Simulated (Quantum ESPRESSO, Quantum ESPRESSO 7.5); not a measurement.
# 1T-SnS2, 3 layers, AA stacking against a metal electrode: a series in the charge of the slab

Wanted: a table for 1T-SnS2, 3 layers, AA stacking against a metal electrode against the charge of the slab, and what can be fitted to it.

Calculated with Quantum ESPRESSO 7.5; plane-wave DFT, PBE, GBRV ultrasoft pseudopotentials (geometry by pw.x at PBE-D3(BJ), GBRV ultrasoft).

### Step 1. The structure

The cell holds 9 atoms: 6 S and 3 Sn. Cell: a = 3.700 Å, b = 3.700 Å, c = 27.846 Å, α = 90.0°, β = 90.0°, γ = 120.0°. It derives from SnS2. Vacuum lies along c.

Set-up: The slab is relaxed neutral under PBE-D3(BJ), then held. ESM with bc3: vacuum below and a metal electrode about 6 Å above the top atoms. Fermi-Dirac smearing of 0.004 Ry and a dense mesh. Charges are set per cell from the starting area.

Members 2, 3, 4.5, 6, 7 and 8 took the same steps and show in the table alone.

### Step 2. Relaxing cell and ions of the reference

What the set-up leaves free in this member is relaxed.

ref.relax.in

```
&control
  prefix = 'ref.relax'
  outdir = './out'
  pseudo_dir = './pseudo'
  nstep = 80
  forc_conv_thr = 0.0004
  calculation = 'vc-relax'
  etot_conv_thr = 1e-06
/
&system
  ibrav = 0
  nat = 9
  ntyp = 2
  ecutwfc = 50
  ecutrho = 250
  vdw_corr = 'grimme-d3'
  dftd3_version = 4
  occupations = 'smearing'
  smearing = 'fd'
  degauss = 0.004
/
&electrons
  conv_thr = 1e-09
  mixing_beta = 0.4
  electron_maxstep = 120
  mixing_mode = 'plain'
/
&ions
/
&cell
  cell_dofree = '2Dxy'
  press_conv_thr = 0.3
/
ATOMIC_SPECIES
  S   32.0600  s_pbe_v1.4.uspp.F.UPF
  Sn  118.7100  sn_pbe_v1.4.uspp.F.UPF
CELL_PARAMETERS angstrom
  3.70000000000000 0.00000000000000 0.00000000000000
  -1.85000000000000 3.20429399400242 0.00000000000000
  0.00000000000000 0.00000000000000 27.84550052795884
ATOMIC_POSITIONS crystal
  S   0.666666666700 0.333333333300 0.287299558217
  Sn  0.000000000000 0.000000000000 0.319893097715
  S   0.333333333300 0.666666666700 0.352486637214
  S   0.666666666700 0.333333333300 0.467406460501
  Sn  0.000000000000 0.000000000000 0.500000000000
  S   0.333333333300 0.666666666700 0.532593539499
  S   0.666666666700 0.333333333300 0.647513362786
  Sn  0.000000000000 0.000000000000 0.680106902285
  S   0.333333333300 0.666666666700 0.712700441783
K_POINTS automatic
  12 12 1 0 0 0
```

On the command line:

```bash
OMP_NUM_THREADS=1 mpirun -n 4 pw.x -nk 4 -in ref.relax.in > ref.relax.out
```

The program printed:

```text
Program PWSCF v.7.5 starts
[citation notice left out]

     Parallel version (MPI & OpenMP), running on       4 processor cores
     Number of MPI processes:                 4
     Threads/MPI process:                     1

     MPI processes distributed on     1 nodes
[...]
Current dimensions of program PWSCF are:
     Max number of different atomic species (ntypx) = 10
     Max number of k-points (npk) =  40000
     Max angular momentum in pseudopotentials (lmaxx) =  4
     Message from routine setup:
     using ibrav=0 with symmetry is DISCOURAGED, use correct ibrav instead

     K-points division:     npool     =       4
     Subspace diagonalization in iterative solution of the eigenvalue problem:
     a serial algorithm will be used

     G-vector sticks info
     --------------------
     sticks:   dense  smooth     PW     G-vecs:    dense   smooth      PW
     Sum         847     673    199               149023   106617   17067

     Using Slab Decomposition

     bravais-lattice index     =            0
     lattice parameter (alat)  =       6.9920  a.u.
     unit-cell volume          =    2227.8488 (a.u.)^3
     number of atoms/cell      =            9
     number of atomic types    =            2
     number of electrons       =        78.00
     number of Kohn-Sham states=           47
     kinetic-energy cutoff     =      50.0000  Ry
     charge density cutoff     =     250.0000  Ry
     scf convergence threshold =      1.0E-09
     mixing beta               =       0.4000
     number of iterations used =            8  plain     mixing
     energy convergence thresh.=      1.0E-06
     force convergence thresh. =      4.0E-04
     press convergence thresh. =      3.0E-01
     Exchange-correlation=  SLA  PW   PBX  PBC
                           (   1   4   3   4   0   0   0)
     nstep                     =           80

     celldm(1)=   6.991987  celldm(2)=   0.000000  celldm(3)=   0.000000
     celldm(4)=   0.000000  celldm(5)=   0.000000  celldm(6)=   0.000000

     crystal axes: (cart. coord. in units of alat)
               a(1) = (   1.000000   0.000000   0.000000 )
               a(2) = (  -0.500000   0.866025   0.000000 )
               a(3) = (   0.000000   0.000000   7.525811 )

     reciprocal axes: (cart. coord. in units 2 pi/alat)
               b(1) = (  1.000000  0.577350 -0.000000 )
               b(2) = (  0.000000  1.154701  0.000000 )
               b(3) = (  0.000000 -0.000000  0.132876 )

     PseudoPot. # 1 for S  read from file:
     ./pseudo/s_pbe_v1.4.uspp.F.UPF
     Pseudo is Ultrasoft + core correction, Zval =  6.0
     Generated by new atomic code, or converted to UPF format
     Using radial grid of  907 points,  6 beta functions with:
                l(1) =   0
                l(2) =   0
                l(3) =   1
                l(4) =   1
                l(5) =   2
                l(6) =   2
     Q(r) pseudized with  8 coefficients,  rinner =    1.300   1.300   1.300
                                                       1.300   1.300

     PseudoPot. # 2 for Sn read from file:
     ./pseudo/sn_pbe_v1.4.uspp.F.UPF
     Pseudo is Ultrasoft + core correction, Zval = 14.0
     Generated by new atomic code, or converted to UPF format
     Using radial grid of  891 points,  6 beta functions with:
                l(1) =   0
                l(2) =   0
                l(3) =   1
                l(4) =   1
                l(5) =   2
                l(6) =   2
     Q(r) pseudized with  8 coefficients,  rinner =    1.350   1.350   1.350
                                                       1.350   1.350

     atomic species   valence    mass     pseudopotential
     S                 6.00    32.06000     S ( 1.00)
     Sn               14.00   118.71000     Sn( 1.00)

     12 Sym. Ops., with inversion, found

   Cartesian axes

     site n.     atom                  positions (alat units)
         1        S      tau(   1) = (   0.5000000   0.2886751   2.1621622  )
         2        Sn     tau(   2) = (   0.0000000   0.0000000   2.4074550  )
         3        S      tau(   3) = (  -0.0000000   0.5773503   2.6527478  )
         4        S      tau(   4) = (   0.5000000   0.2886751   3.5176127  )
         5        Sn     tau(   5) = (   0.0000000   0.0000000   3.7629055  )
         6        S      tau(   6) = (  -0.0000000   0.5773503   4.0081983  )
         7        S      tau(   7) = (   0.5000000   0.2886751   4.8730632  )
         8        Sn     tau(   8) = (   0.0000000   0.0000000   5.1183560  )
         9        S      tau(   9) = (  -0.0000000   0.5773503   5.3636488  )

     --------------------------------------------
     DFT-D3 Dispersion Correction (3-body terms):
     --------------------------------------------
       Reference C6 values for interpolation:

         atom   Coordination number   C6
         S          0.000           268.01
         S          0.995           261.99
         S          1.990           251.62
         Sn         0.000          1255.14
         Sn         0.951          1084.09
         Sn         1.950          1010.83
         Sn         2.926           818.29
         Sn         3.912           672.20

       Values used:

         atom   Coordination number  R0_AB[au]  C6      C8
         S          4.253            3.128    251.62  12327.25
         Sn         7.166            3.957    672.20  84369.06
         S          4.296            3.128    251.62  12327.25
         S          4.299            3.128    251.62  12327.25
         Sn         7.191            3.957    672.20  84369.06
         S          4.299            3.128    251.62  12327.25
         S          4.296            3.128    251.62  12327.25
         Sn         7.166            3.957    672.20  84369.06
         S          4.253            3.128    251.62  12327.25

         Molecular C6 ( Ry / a.u.^6 ) =     29873.17

     number of k points=    19  Fermi-Dirac smearing, width (Ry)=  0.0040
                       cart. coord. in units 2pi/alat
        k(    1) = (   0.0000000   0.0000000   0.0000000), wk =   0.0138889
        k(    2) = (   0.0000000   0.0962250   0.0000000), wk =   0.0833333
        k(    3) = (   0.0000000   0.1924501   0.0000000), wk =   0.0833333
        k(    4) = (   0.0000000   0.2886751   0.0000000), wk =   0.0833333
        k(    5) = (   0.0000000   0.3849002   0.0000000), wk =   0.0833333
        k(    6) = (   0.0000000   0.4811252   0.0000000), wk =   0.0833333
        k(    7) = (   0.0000000  -0.5773503   0.0000000), wk =   0.0416667
[...]
atom    4 type  1   force =     0.00000000    0.00000000   -0.06710108
     atom    5 type  2   force =     0.00000000    0.00000000    0.00000000
     atom    6 type  1   force =     0.00000000    0.00000000    0.06710108
     atom    7 type  1   force =    -0.00000000   -0.00000000   -0.06757005
     atom    8 type  2   force =     0.00000000    0.00000000    0.00050247
     atom    9 type  1   force =     0.00000000   -0.00000000    0.06622848

     Total force =     0.164041     Total SCF correction =     0.000157

     Computing stress (Cartesian axis) and pressure

     negative rho (up, down):  4.183E-04 0.000E+00
          total   stress  (Ry/bohr**3)                   (kbar)     P=       15.04
   0.00000090   0.00000000  -0.00000000            0.13        0.00       -0.00
   0.00000000   0.00000090  -0.00000000            0.00        0.13       -0.00
   0.00000000   0.00000000   0.00030487            0.00        0.00       44.85

     Energy error            =      1.4E-01 Ry
     Gradient error          =      6.8E-02 Ry/Bohr
     Cell gradient error     =      1.3E-01 kbar

     number of scf cycles    =   3
     number of bfgs steps    =   2

     enthalpy           old  =    -622.4412654306 Ry
     enthalpy           new  =    -622.5856703801 Ry

     CASE: enthalpy          _new < enthalpy          _old

     new trust radius        =       0.1938044247 bohr
     new conv_thr            =       0.0000000010 Ry

     new unit-cell volume =   2582.02702 a.u.^3 (   382.61693 Ang^3 )
     density =      2.38042 g/cm^3

CELL_PARAMETERS (angstrom)
   3.983265554   0.000000000   0.000000000
  -1.991632777   3.449609160   0.000000000
   0.000000000   0.000000000  27.845500528

ATOMIC_POSITIONS (crystal)
S                0.6666666667        0.3333333333        0.2750750386
Sn              -0.0000000000       -0.0000000000        0.3199610052
S                0.3333333333        0.6666666667        0.3647781340
S                0.6666666667        0.3333333333        0.4551846689
Sn              -0.0000000000        0.0000000000        0.5000000000
S                0.3333333333        0.6666666667        0.5448153311
S                0.6666666667        0.3333333333        0.6352218660
Sn               0.0000000000        0.0000000000        0.6800389948
S                0.3333333333        0.6666666667        0.7249249614

[...]
NEW-OLD atomic charge density approx. for the potential
     New effective cutoffs (rho, wfc):  249.36   49.95

     negative rho (up, down):  4.275E-04 0.000E+00

     total cpu time spent up to now is      223.9 secs

     per-process dynamical memory:   186.1 Mb

[...]
!    total energy              =    -622.63769961 Ry
[...]
Total force =     0.079524     Total SCF correction =     0.000024
[...]
number of bfgs steps    =   3
[...]
new trust radius        =       0.1450625878 bohr
[...]
!    total energy              =    -622.65939591 Ry
[...]
Total force =     0.028544     Total SCF correction =     0.000044
[...]
number of bfgs steps    =   4
[...]
new trust radius        =       0.1401174804 bohr
[...]
!    total energy              =    -622.75205231 Ry
[...]
Total force =     0.001999     Total SCF correction =     0.000009
[...]
number of bfgs steps    =  22
[...]
new trust radius        =       0.0450121369 bohr
[...]
Self-consistent Calculation

     iteration #  1     ecut=    50.00 Ry     beta= 0.40
     Davidson diagonalization with overlap
     c_bands:  2 eigenvalues not converged
     c_bands:  1 eigenvalues not converged
     c_bands:  1 eigenvalues not converged
     c_bands:  1 eigenvalues not converged
     c_bands:  1 eigenvalues not converged
     ethr =  1.00E-06,  avg # of iterations = 19.6

     negative rho (up, down):  2.056E-04 0.000E+00

     total cpu time spent up to now is     1703.9 secs

     total energy              =    -622.74644785 Ry
     estimated scf accuracy    <       0.01138057 Ry

[...]
iteration # 14     ecut=    50.00 Ry     beta= 0.40
[...]
negative rho (up, down):  2.039E-04 0.000E+00

[...]
End of self-consistent calculation

          k = 0.0000 0.0000 0.0000 ( 13277 PWs)   bands (ev):

   -19.2375 -19.2375 -19.2310 -19.2310 -19.2309 -19.2309 -19.1945 -19.1873
   -19.1872 -19.1688 -19.1688 -19.1622 -19.1622 -19.1618 -19.1618 -11.9866
   -11.9099 -11.8543 -10.3133 -10.1652 -10.0477  -3.8089  -3.4397  -3.0520
     0.0498   0.6888   1.0569   1.0569   1.1030   1.1030   1.1321   1.1321
     1.3776   1.4247   1.4247   1.4882   1.4882   1.5223   1.5223   3.7689
     4.1991   4.6303   5.4377   5.4722   5.4841   6.9533   6.9533

          k =-0.0000 0.0975 0.0000 ( 13263 PWs)   bands (ev):

   -19.2413 -19.2348 -19.2348 -19.2329 -19.2264 -19.2264 -19.1913 -19.1841
   -19.1840 -19.1719 -19.1688 -19.1652 -19.1652 -19.1621 -19.1619 -11.9092
   -11.8329 -11.7775 -10.2537 -10.1078  -9.9925  -3.7923  -3.4492  -3.1003
     0.0305   0.3686   0.5367   0.5621   0.8205   0.8367   0.8772   0.9138
     1.1105   1.1801   1.2392   1.4816   1.4825   1.5541   1.5964   4.1685
     4.4400   4.7018   5.8320   5.8706   5.8945   6.9258   6.9666

          k =-0.0000 0.1950 0.0000 ( 13239 PWs)   bands (ev):

   -19.2532 -19.2466 -19.2465 -19.2217 -19.2151 -19.2150 -19.1846 -19.1777
   -19.1774 -19.1770 -19.1703 -19.1702 -19.1678 -19.1612 -19.1610 -11.6811
   -11.6057 -11.5513 -10.0872  -9.9487  -9.8408  -3.7863  -3.5289  -3.2942
    -0.7369  -0.6028  -0.3914   0.2087   0.3007   0.3897   0.4553   0.5002
     0.5082   0.5773   1.0380   1.4737   1.5032   1.5664   1.6296   4.4266
     4.5537   4.6787   6.2221   6.3636   6.5212   7.2084   7.3275

          k =-0.0000 0.2926 0.0000 ( 13272 PWs)   bands (ev):

   -19.2718 -19.2649 -19.2649 -19.2099 -19.2032 -19.2031 -19.1915 -19.1848
   -19.1848 -19.1662 -19.1631 -19.1592 -19.1591 -19.1567 -19.1567 -11.3169
   -11.2435 -11.1914  -9.8537  -9.7299  -9.6369  -3.9608  -3.8257  -3.7190
    -1.7258  -1.5148  -1.2976  -0.4055  -0.2813  -0.0479   0.0115   0.0222
     0.0714   0.5686   1.0676   1.3821   1.4530   1.4956   1.5799   3.9551
     4.1814   4.3763   6.4099   6.5639   6.7810   7.7137   7.8613

          k =-0.0000 0.3901 0.0000 ( 13304 PWs)   bands (ev):

   -19.2916 -19.2846 -19.2846 -19.2035 -19.2002 -19.1965 -19.1965 -19.1936
   -19.1935 -19.1530 -19.1523 -19.1468 -19.1467 -19.1453 -19.1452 -10.8519
   -10.7831 -10.7359  -9.6287  -9.5301  -9.4626  -4.4772  -4.3842  -4.3127
    -2.3707  -2.1851  -2.0085  -0.8712  -0.5882  -0.4074  -0.3354  -0.2846
    -0.1968   0.7491   1.0572   1.2700   1.3138   1.3987   1.4984   3.4809
     3.6948   3.8480   6.4288   6.5027   6.6558   7.6613   7.8510

          k =-0.0000 0.4876 0.0000 ( 13302 PWs)   bands (ev):

   -19.3065 -19.2995 -19.2994 -19.2061 -19.2018 -19.1995 -19.1994 -19.1948
   -19.1947 -19.1423 -19.1421 -19.1361 -19.1361 -19.1351 -19.1350 -10.3699
   -10.3099 -10.2722  -9.5186  -9.4547  -9.4211  -5.0044  -4.9264  -4.8701
    -2.8054  -2.6329  -2.4770  -0.9422  -0.6401  -0.5987  -0.5674  -0.5162
    -0.2239   0.8654   0.9649   1.1516   1.1851   1.3226   1.4316   3.1875
     3.3277   3.4543   6.3019   6.3781   6.4753   7.4543   7.7612

[...]
the Fermi energy is     2.4178 ev

!    total energy              =    -622.75208794 Ry
     estimated scf accuracy    <          3.1E-12 Ry
     smearing contrib. (-TS)   =      -0.00000003 Ry
     internal energy E=F+TS    =    -622.75208791 Ry

     The total energy is F=E-TS. E is the sum of the following terms:
     one-electron contribution =   -2673.64874868 Ry
     hartree contribution      =    1368.31134574 Ry
     xc contribution           =    -179.91735708 Ry
     ewald contrib
[key lines of the parts left out:]
convergence has been achieved in  12 iterations
```

The job ended after 34 min (4 MPI ranks of Intel Xeon 6975P-C (Granite Rapids), shared host; peak memory 1.3 GiB; 2.3 h of CPU time).

Relaxation path (22 of 28):

```csv
step,energy less that of the first step (eV),largest force (eV/Å),volume (Å³)
1,0.0000,6.1431,330.13
2,-6.3408,3.1674,360.00
4,-9.0134,0.8453,382.62
5,-9.3086,0.3114,381.16
6,-9.5799,0.2037,372.59
7,-9.8871,0.6229,354.99
9,-10.1825,0.2571,331.91
10,-10.1877,0.2300,333.12
11,-10.1970,0.1922,334.09
13,-10.2245,0.2591,334.84
14,-10.2472,0.2907,334.75
15,-10.2789,0.3184,334.29
16,-10.3214,0.3523,333.27
18,-10.4380,0.5750,328.28
19,-10.4975,0.6045,323.93
20,-10.5321,0.4887,321.77
22,-10.5678,0.0833,320.99
23,-10.5693,0.0299,321.35
24,-10.5698,0.0127,321.41
25,-10.5699,0.0178,321.29
27,-10.5700,0.0041,321.08
28,-10.5377,0.0042,321.08
```

```csv
cell as run,before,after,change
a (Å),3.700,3.649,-1.4 %
b (Å),3.700,3.649,-1.4 %
```

The atoms that moved most (Å, along periodic axes as changes of fractional coordinates times the final cell, across vacuum about the mean position):

```csv
atom,dx,dy,dz,length
S9,0.000,0.000,1.448,1.448
S1,0.000,0.000,-1.448,1.448
Sn2,0.000,0.000,-0.866,0.866
Sn8,0.000,0.000,0.866,0.866
S4,0.000,0.000,-0.579,0.579
S6,0.000,0.000,0.579,0.579
S3,0.000,0.000,-0.287,0.287
S7,0.000,0.000,0.287,0.287
```

Final coordinates:

```cif
data_structure
_symmetry_space_group_name_H-M 'P 1'
_symmetry_Int_Tables_number 1
_cell_length_a 3.6489
_cell_length_b 3.6489
_cell_length_c 27.8455
_cell_angle_alpha 90.000
_cell_angle_beta 90.000
_cell_angle_gamma 120.000
_cell_volume 321.08
loop_
_atom_site_label
_atom_site_type_symbol
_atom_site_fract_x
_atom_site_fract_y
_atom_site_fract_z
_atom_site_occupancy
S1 S 0.66667 0.33333 0.23529 1
Sn2 Sn 0.00000 0.00000 0.28878 1
S3 S 0.33333 0.66667 0.34217 1
S4 S 0.66667 0.33333 0.44660 1
Sn5 Sn 0.00000 0.00000 0.50000 1
S6 S 0.33333 0.66667 0.55340 1
S7 S 0.66667 0.33333 0.65783 1
Sn8 Sn 0.00000 0.00000 0.71122 1
S9 S 0.33333 0.66667 0.76471 1
```

 The last row is no step: it is a fresh SCF in the final cell with a new plane-wave basis, +32 meV from the row before, a sign that the cell is biased by the basis (Pulay stress).

Numbers from this step:

- free energy: -8472.9417 eV
- Fermi energy: 2.431 eV

(Part 1 of 3 ends here.)

[Logs are printed without paths, hosts, clocks, repeated set-up lines and the standing remarks that a program may print on its own settings, such as how far it seeks lower states.]

[Hosts, paths, dates, database ids (printed as entryN), source tags and the programs' standing remarks are cut or masked in the printed files.]

[Maps of the electrostatic potential energy from the unnamed code leave out the sawtooth potential of an applied field or a dipole correction, so their vacuum need not be flat; planar profiles and work functions include it.]
